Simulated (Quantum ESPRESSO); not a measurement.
# 2H-WSe2 on 2H-MoSe2, AA' stacking, stepped through the field along the normal, part 2 of 4

Aim: how the results for 2H-WSe2 on 2H-MoSe2, AA' stacking change with the field along the normal.

Quantum ESPRESSO 7.5; plane-wave DFT, PBE, GBRV ultrasoft pseudopotentials.

So far. Step 2 (Relaxing cell and ions of the reference):  The last row is no step: it is a fresh SCF in the final cell with a new plane-wave basis, +2 meV from the row before.

## Step 3: Self-consistent run, 0 V/Å

The self-consistent run of this member.

Level of this step: plane-wave DFT, PBE, GBRV ultrasoft pseudopotentials (Quantum ESPRESSO 7.5).

Input file m0.scf.in:

```
&control
  prefix = 'm0.scf'
  outdir = './out'
  pseudo_dir = './pseudo'
  calculation = 'scf'
  tprnfor = .true.
  tefield = .true.
  dipfield = .true.
/
&system
  ibrav = 0
  nat = 6
  ntyp = 3
  ecutwfc = 40
  ecutrho = 200
  occupations = 'smearing'
  smearing = 'fd'
  degauss = 0.002
  edir = 3
  emaxpos = 0.97
  eopreg = 0.04
  eamp = 0.0
  nbnd = 32
/
&electrons
  conv_thr = 1e-09
  mixing_beta = 0.4
  electron_maxstep = 120
  mixing_mode = 'plain'
/
ATOMIC_SPECIES
  Se  78.9710  se_pbe_v1.uspp.F.UPF
  Mo  95.9500  mo_pbe_v1.uspp.F.UPF
  W   183.8400  w_pbe_v1.2.uspp.F.UPF
CELL_PARAMETERS angstrom
  3.28337072300000 0.00000000000000 0.00000000000000
  -1.64168536100000 2.84348245600000 0.00000000000000
  0.00000000000000 0.00000000000000 27.47141160700000
ATOMIC_POSITIONS crystal
  Se  0.333333333300 0.666666666700 0.319957533600
  Mo  0.000000000000 0.000000000000 0.380873024700
  Se  0.333333333300 0.666666666700 0.441780568100
  Se  0.000000000000 0.000000000000 0.553935896100
  W   0.333333333300 0.666666666700 0.615320774700
  Se  0.000000000000 0.000000000000 0.676704818000
K_POINTS automatic
  12 12 1 0 0 0
```

Run with:

```sh
> OMP_NUM_THREADS=1 mpirun -n 4 pw.x -nk 4 -in m0.scf.in > m0.scf.out
```

Log:

```text
[banner, memory and clock lines left out]
Program PWSCF v.7.5 starts
[citation notice left out]

[...]
bravais-lattice index     =            0
     lattice parameter (alat)  =       6.2047  a.u.
     unit-cell volume          =    1730.8046 (a.u.)^3
     number of atoms/cell      =            6
     number of atomic types    =            3
     number of electrons       =        52.00
     number of Kohn-Sham states=           32
     kinetic-energy cutoff     =      40.0000  Ry
     charge density cutoff     =     200.0000  Ry
     scf convergence threshold =      1.0E-09
     mixing beta               =       0.4000
     number of iterations used =            8  plain     mixing
     Exchange-correlation= SLA  PW   PBE  PBE
                           (   1   4   3   4   0   0   0)

[...]
PseudoPot. # 1 for Se read from file:
     ./pseudo/se_pbe_v1.uspp.F.UPF
     Pseudo is Ultrasoft + core correction, Zval =  6.0
     Generated by new atomic code, or converted to UPF format
     Using radial grid of  877 points,  6 beta functions with:
                l(1) =   0
                l(2) =   0
                l(3) =   1
                l(4) =   1
                l(5) =   2
                l(6) =   2
     Q(r) pseudized with  8 coefficients,  rinner =    1.300   1.300   1.300
                                                       1.300   1.300

     PseudoPot. # 2 for Mo read from file:
     ./pseudo/mo_pbe_v1.uspp.F.UPF
     Pseudo is Ultrasoft + core correction, Zval = 14.0
     Generated by new atomic code, or converted to UPF format
     Using radial grid of  889 points,  6 beta functions with:
                l(1) =   0
                l(2) =   0
                l(3) =   1
                l(4) =   1
                l(5) =   2
                l(6) =   2
     Q(r) pseudized with  6 coefficients,  rinner =    1.000   1.000   1.000
                                                       1.000   1.000

     PseudoPot. # 3 for W  read from file:
     ./pseudo/w_pbe_v1.2.uspp.F.UPF
     Pseudo is Ultrasoft + core correction, Zval = 14.0
     Generated by new atomic code, or converted to UPF format
     Using radial grid of  923 points,  8 beta functions with:
                l(1) =   0
                l(2) =   0
                l(3) =   0
                l(4) =   1
                l(5) =   1
                l(6) =   2
                l(7) =   2
                l(8) =   3
     Q(r) pseudized with  6 coefficients,  rinner =    1.350   1.350   1.350
                                                       1.350   1.350   1.350
                                                       1.350

     atomic species   valence    mass     pseudopotential
     Se                6.00    78.97100     Se( 1.00)
     Mo               14.00    95.95000     Mo( 1.00)
     W                14.00   183.84000     W ( 1.00)

     No symmetry found

[...]
number of k points=    74  Fermi-Dirac smearing, width (Ry)=  0.0020
[...]
Dense  grid:    82373 G-vectors     FFT dimensions: (  27,  27, 240)

     Smooth grid:    59273 G-vectors     FFT dimensions: (  25,  25, 216)

     Initial potential from superposition of free atoms

     starting charge      51.8983, renormalised to      52.0000

     negative rho (up, down):  6.540E-02 0.000E+00

     Adding external electric field

     Computed dipole along edir(3) :
        Dipole                0.6053 Ry au,          1.5386 Debye
        Dipole field          0.0044 Ry au,

        Potential amp.       -0.4381 Ry
        Total length         49.8369 bohr

     Starting wfcs are   42 randomized atomic wfcs

     per-process dynamical memory:   139.4 Mb

     Self-consistent Calculation

     iteration #  1     ecut=    40.00 Ry     beta= 0.40
     Davidson diagonalization with overlap
     ethr =  1.00E-02,  avg # of iterations =  2.1

     negative rho (up, down):  6.855E-02 0.000E+00

     Adding external electric field

     Computed dipole along edir(3) :
        Dipole              -19.2145 Ry au,        -48.8383 Debye
        Dipole field         -0.1395 Ry au,

        Potential amp.       13.9050 Ry
        Total length         49.8369 bohr

     total energy              =    -439.39312378 Ry
     estimated scf accuracy    <      53.55949365 Ry

     iteration #  2     ecut=    40.00 Ry     beta= 0.40
[...]
c_bands:  1 eigenvalues not converged
     c_bands:  1 eigenvalues not converged
     c_bands:  1 eigenvalues not converged
     c_bands:  1 eigenvalues not converged
     c_bands:  2 eigenvalues not converged
     c_bands:  1 eigenvalues not converged
     c_bands:  4 eigenvalues not converged
     c_bands:  1 eigenvalues not converged
     c_bands:  2 eigenvalues not converged
     c_bands:  3 eigenvalues not converged
     c_bands:  2 eigenvalues not converged
[...]
negative rho (up, down):  6.525E-02 0.000E+00

[...]
Dipole                0.5555 Ry au,          1.4119 Debye
[...]
total energy              =    -405.21442728 Ry
     estimated scf accuracy    <    6424.63033485 Ry

     iteration #  3     ecut=    40.00 Ry     beta= 0.40
[...]
negative rho (up, down):  6.374E-02 0.000E+00

[...]
Dipole                0.7972 Ry au,          2.0264 Debye
[...]
total energy              =    -443.17640124 Ry
     estimated scf accuracy    <    1918.51033117 Ry

     iteration #  4     ecut=    40.00 Ry     beta= 0.40
[...]
negative rho (up, down):  6.517E-02 0.000E+00

[...]
Dipole                1.0764 Ry au,          2.7360 Debye
[...]
total energy              =    -472.06259951 Ry
     estimated scf accuracy    <     143.24107308 Ry

     iteration #  5     ecut=    40.00 Ry     beta= 0.40
[...]
negative rho (up, down):  6.520E-02 0.000E+00

[...]
Dipole                0.6798 Ry au,          1.7279 Debye
[...]
total energy              =    -473.01797803 Ry
     estimated scf accuracy    <       5.30531629 Ry

     iteration #  6     ecut=    40.00 Ry     beta= 0.40
[...]
negative rho (up, down):  6.519E-02 0.000E+00

[...]
Dipole                0.6579 Ry au,          1.6722 Debye
[...]
total energy              =    -473.12127330 Ry
     estimated scf accuracy    <       0.64122173 Ry

[...]
iteration # 25     ecut=    40.00 Ry     beta= 0.40
[...]
negative rho (up, down):  6.857E-02 0.000E+00

[...]
Dipole                0.0046 Ry au,          0.0116 Debye
[...]
total energy              =    -473.15372677 Ry
     estimated scf accuracy    <       0.00000003 Ry

     iteration # 26     ecut=    40.00 Ry     beta= 0.40
[...]
negative rho (up, down):  6.858E-02 0.000E+00

[...]
Dipole                0.0046 Ry au,          0.0116 Debye
[...]
total energy              =    -473.15372677 Ry
     estimated scf accuracy    <          7.5E-09 Ry

     iteration # 27     ecut=    40.00 Ry     beta= 0.40
[...]
negative rho (up, down):  6.857E-02 0.000E+00

[...]
Dipole                0.0046 Ry au,          0.0117 Debye
[...]
total energy              =    -473.15372677 Ry
     estimated scf accuracy    <          1.0E-09 Ry

     iteration # 28     ecut=    40.00 Ry     beta= 0.40
[...]
negative rho (up, down):  6.857E-02 0.000E+00

[...]
Dipole                0.0045 Ry au,          0.0114 Debye
[...]
End of self-consistent calculation

          k = 0.0000 0.0000 0.0000 (  7401 PWs)   bands (ev):

   -71.7123 -58.6769 -35.9550 -35.8173 -35.8173 -32.8362 -32.6417 -32.6417
   -12.5204 -12.1458 -11.3279 -11.0737  -4.0894  -3.2518  -0.4513   0.0398
     0.0398   0.0495   0.0495   0.7502   1.0385   1.0385   1.1776   1.1776
     1.6896   2.4117   5.0591   5.0591   5.2645   5.2645   5.3466   5.3467

          k = 0.0000 0.0962 0.0000 (  7413 PWs)   bands (ev):

   -71.7116 -58.6752 -35.9521 -35.8333 -35.8212 -32.8324 -32.6601 -32.6459
   -12.4155 -12.0489 -11.2707 -11.0221  -3.9576  -3.1322  -0.5901  -0.2756
    -0.2064   0.1369   0.1520   0.3329   0.8781   0.9982   1.1027   1.2892
     1.6936   2.2985   4.7986   4.8997   5.0660   5.1119   5.1245   5.2083

[...]
the Fermi energy is     2.9649 ev

!    total energy              =    -473.15372677 Ry
     estimated scf accuracy    <          3.5E-10 Ry
     smearing contrib. (-TS)   =      -0.00000000 Ry
     internal energy E=F+TS    =    -473.15372677 Ry

     The total energy is F=E-TS. E is the sum of the following terms:
     one-electron contribution =   -2960.79794077 Ry
     hartree contribution      =    1486.60211198 Ry
     xc contribution           =    -179.59991174 Ry
     ewald contribution        =    1180.64201361 Ry
     electric field correction =       0.00000015 Ry

     convergence has been achieved in  28 iterations

     negative rho (up, down):  6.857E-02 0.000E+00

     Forces acting on atoms (cartesian axes, Ry/au):

     atom    1 type  1   force =     0.00000001    0.00000001   -0.00497453
     atom    2 type  2   force =    -0.00000001    0.00000002   -0.00230390
     atom    3 type  1   force =     0.00000002   -0.00000001   -0.00002218
     atom    4 type  1   force =     0.00000001   -0.00000001   -0.00002035
     atom    5 type  3   force =    -0.00000006   -0.00000001    0.00240595
     atom    6 type  1   force =     0.00000003   -0.00000000    0.00491500

     Total force =     0.007746     Total SCF correction =     0.000103

[...]
```

It took 5.3 min on 4 MPI ranks of Arm Neoverse V1, shared host; peak memory 1.1 GiB.

Numbers from this step:

* free energy: -6437.5844 eV
* Fermi energy: 2.965 eV
* dipole along the normal: 0.002373 e·Å
* valence top, on the run's zero: 2.412 eV
* conduction bottom, on the run's zero: 3.624 eV
* gap by band count: 1.212 eV

## Step 4: Potential by pp.x, 0 V/Å

plot_num = 11 writes the bare and Hartree potential, from which vacuum levels or, in a crystal, the mean potential are read.

Input file m0.pot.in:

```
&inputpp
  prefix = 'm0.scf'
  outdir = './out'
  filplot = 'm0.pot.dat'
  plot_num = 11
/
```

Run with:

```sh
> OMP_NUM_THREADS=1 mpirun -n 4 pp.x -in m0.pot.in > m0.pot.out
```

Log:

```text
[banner, memory and clock lines left out]
Program POST-PROC v.7.5 starts

          URL

     ./out/m0.scf.save/

     IMPORTANT: XC functional enforced from input :
     Exchange-correlation= PBE
                           (   1   4   3   4   0   0   0)
     Any further DFT definition will be discarded
     Please, verify this is what you really want

     negative rho (up, down):  6.857E-02 0.000E+00

     Adding external electric field

     Computed dipole along edir(3) :
        Dipole                0.0045 Ry au,          0.0114 Debye
        Dipole field          0.0000 Ry au,

        Potential amp.       -0.0032 Ry
        Total length         49.8369 bohr

     Calling punch_plot, plot_num =  11

     Adding external electric field

     Computed dipole along edir(3) :
        Dipole                0.0045 Ry au,          0.0114 Debye
        Dipole field          0.0000 Ry au,

        Potential amp.       -0.0032 Ry
        Total length         49.8369 bohr

     Writing data to file  m0.pot.dat
     Message from routine chdens:
     namelist plot not found or invalid, exiting
```

Wall time 1.4 s (4 MPI ranks); peak memory 0.17 GiB.

Read from the output:

| Item | Value |
| --- | --- |
| slope of the potential above | 5.66e-5 eV/Å |
| upper vacuum line continued to the top atoms, over the valence top | 4.989 eV |
| slope of the potential below | -4.29e-5 eV/Å |
| lower vacuum line continued to the bottom atoms, over the valence top | 5.035 eV |
| vacuum level at the upper face over the valence top of the mesh | 4.989 eV |
| vacuum level at the lower face over the valence top of the mesh | 5.035 eV |

The potential energy, planar mean oscillates, so the rows of the table below give means over windows of 1 Å about each position, cut where the curve ends. Its maxima inside the range that stand out by 2 % of the span (Å: eV): 9.6: -5.26, 11.3: -5.21, 13.6: 3.95, 16.0: -5.46, 17.7: -5.53. Its minima: 8.8: -16.6, 10.4: -25.3, 12.1: -16.6, 15.2: -16.6, 16.9: -11.3, 18.5: -16.5.

Electrostatic potential energy of an electron, with the sawtooth; zero at the highest filled level of the SCF mesh. Potential energy, planar mean against z; means over each step:

| z (Å) | potential energy, planar mean (eV) |
| --- | --- |
| 0 | 5.03 |
| 1 | 5.03 |
| 2 | 5.03 |
| 3 | 5.03 |
| 4 | 5.03 |
| 5 | 5.03 |
| 6 | 5.01 |
| 7 | 4.66 |
| 8 | -1.82 |
| 9 | -12.6 |
| 10 | -14.6 |
| 11 | -13.2 |
| 12 | -13.0 |
| 13 | -0.771 |
| 14 | 2.67 |
| 15 | -11.6 |
| 16 | -7.91 |
| 17 | -10.2 |
| 18 | -9.18 |
| 19 | -8.69 |
| 20 | 3.83 |
| 21 | 4.93 |
| 22 | 4.99 |
| 23 | 4.99 |
| 24 | 4.99 |
| 25 | 4.99 |
| 26 | 4.99 |
| 27 | 5.00 |

[end of part 2 of 4]

[Logs are printed without paths, hosts, clocks, repeated set-up lines and the standing remarks that a program may print on its own settings, such as how far it seeks lower states.]

[Hosts, paths, dates, database ids (printed as entryN), source tags and the programs' standing remarks are cut or masked in the printed files.]

[Maps of the electrostatic potential energy from the unnamed code leave out the sawtooth potential of an applied field or a dipole correction, so their vacuum need not be flat; planar profiles and work functions include it.]
